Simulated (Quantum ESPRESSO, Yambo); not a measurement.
Planning a run of Yambo 5.3.0 on PtSe2 (1T monolayer). The input:

```
HF_and_locXC
gw0
dyson
ppa
em1d
rim_cut
rim_w
RandQpts= 3000000
RandGvec= 100 RL
CUTGeo= "slab z"
RandGvecW= 9 RL
EXXRLvcs= 104 Ry
VXCRLvcs= 416 Ry
Chimod= "HARTREE"
% BndsRnXp
 1 | 84 |
%
NGsBlkXp= 5.5 Ry
% LongDrXp
 1 | 1 | 0 |
%
% GbndRnge
 1 | 84 |
%
DysSolver= "n"
ExtendOut
PPAPntXp= 27.21138 eV
% QPkrange
 1 | 7 | 26 | 38 |
%
GfnQPdb= "E < ./gw4_fix/ndb.QP"
```

```sh
OMP_NUM_THREADS=2 mpirun -n 4 yambo -F gw5.in -J gw5,gw1_W -C gw5 > gw5.log
```

The stored states that it reads are on a 6×6×1 mesh. The cell holds 3 atoms: 1 Pt and 2 Se. Its edges and angles: a = 3.751 Å, b = 3.751 Å, c = 15.000 Å, α = 90.0°, β = 90.0°, γ = 120.0°. It derives from  ([{'formula': 'PtSe2', 'spacegroup': 164, 'source': 'prototype of the bulk crystal'}]). Vacuum lies along c.

Question: How long will it take on 4 MPI ranks of AMD EPYC 7R43, shared host, and how much memory?

It took 11 min; on shared hardware allow 5.4 min to 22 min. Peak host memory was 6.5 GiB.

The screening grows as filled bands × empty bands × pairs of k points, times the square of the screening basis for the matrix.

[Paths, hosts, dates, memory and timing lines, banners, echoed tables and standing remarks are left out of the program output.]

[Logs are printed without paths, hosts, clocks, repeated set-up lines and the standing remarks that a program may print on its own settings, such as how far it seeks lower states.]

[Runs of the session that timed out or met a known fault of the program may be left out.]

[Hosts, paths, dates, database ids (printed as entryN), source tags and the programs' standing remarks are cut or masked in the printed files.]

[This study's Quantum ESPRESSO runs used version 7.5.]
